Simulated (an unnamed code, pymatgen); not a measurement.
## Powder indexing, worked

The list is the powder pattern of one crystalline phase, taken with Cu Kα (mean) X-rays, λ = 1.54184 Å. It contains Cu, S and Na.

Simulated with pymatgen: kinematic powder X-ray diffraction, neutral independent atoms without anomalous dispersion, Lorentz-polarisation factor of an unpolarised beam without monochromator; no thermal factor. Listed are lines of intensity 1 or more between 0° and 65°, the first 28.

2θ in degrees (relative intensity): 14.424 (31), 19.831 (2.9), 20.472 (100), 24.625 (5.2), 27.269 (1.3), 29.097 (9.0), 30.980 (6.3), 32.206 (2.2), 38.841 (19), 40.290 (23), 40.300 (47), 41.637 (4.3), 44.249 (2.7), 46.624 (1.3), 50.462 (14), 50.489 (3.1), 51.316 (1.1), 52.758 (6.7), 56.041 (5.0), 56.257 (5.9), 57.203 (15), 57.939 (1.1), 58.403 (1.5), 60.285 (2.1), 60.317 (2.0), 60.356 (4.3), 60.508 (8.5), 63.419 (1.2)

Find the lattice, the cell and the symmetry.

A cell with orthorhombic axes accounts for every line: 1/d² = h²/a² + k²/b² + l²/c². Least squares over the listed lines gives 1/a² = 0.046506, 1/b² = 0.006629 and 1/c² = 0.023374 Å⁻².

| 2θ (°) | 1/d² obs | hkl | 1/d² calc |
| --- | --- | --- | --- |
| 14.424 | 0.02652 | 020 | 0.02652 |
| 19.831 | 0.04989 | 021 | 0.04989 |
| 20.472 | 0.05313 | 110 | 0.05314 |
| 24.625 | 0.07651 | 111 | 0.07651 |
| 27.269 | 0.09350 | 002 | 0.09350 |
| 29.097 | 0.10617 | 130 | 0.10617 |
| 30.980 | 0.12001 | 022 | 0.12002 |
| 32.206 | 0.12944 | 041 | 0.12945 |
| 38.841 | 0.18602 | 200 | 0.18602 |
| 40.290 | 0.19957 | 042 | 0.19957 |
| 40.300 | 0.19967 | 132 | 0.19967 |
| 41.637 | 0.21254 | 220 | 0.21254 |
| 44.249 | 0.23867 | 060 | 0.23866 |
| 46.624 | 0.26351 | 113 | 0.26351 |

(The table shows the first 14 lines; the rest index alike.) Cell: a = 4.6371 Å, b = 12.2818 Å, c = 6.5408 Å; volume 372.5 Å³. The axes may be named in another order, which changes the symbols below.

All indices obey h+k=2n, so the lattice is C-centred (C). Further conditions: h0l: l=2n (conditions on zones mark glide planes, those on rows screw axes). Absences alone leave Cmc2_1, C2cm and Cmcm; intensities must choose among them.

The lines alone don't give the cell's content. In the model, 4 formula units of NaCuS2 fill the cell, 23.3 Å³ a site, density 2.69 g/cm³.

The structure behind the pattern is NaCuS2 in Cmcm (no. 63):

```
site  atom    x       y       z
  4c    Cu    0  0.9969     3/4
  8f     S  1/2  0.6178  0.9951
  4c    Na    0  0.6821     3/4
```

The structure is made up (other elements in a known structure type) and was relaxed with DFT (PBEsol) in that symmetry; it need not be stable.

Wall times of the underlying runs (NaCuS2), all on 4 threads of Arm Neoverse V2, shared host:

| program | run | level | atoms | k-mesh | cutoff | wall time |
| --- | --- | --- | --- | --- | --- | --- |
| pymatgen | X-ray powder pattern | – | – | – | – | 0.96 s |
| unnamed code | cell relaxation | PBEsol, spin-polarised | 8 | 7×7×5 | 420 eV | 78 s |

[Logs are printed without paths, hosts, clocks, repeated set-up lines and the standing remarks that a program may print on its own settings, such as how far it seeks lower states.]

[A formula made up here can match a known compound.]
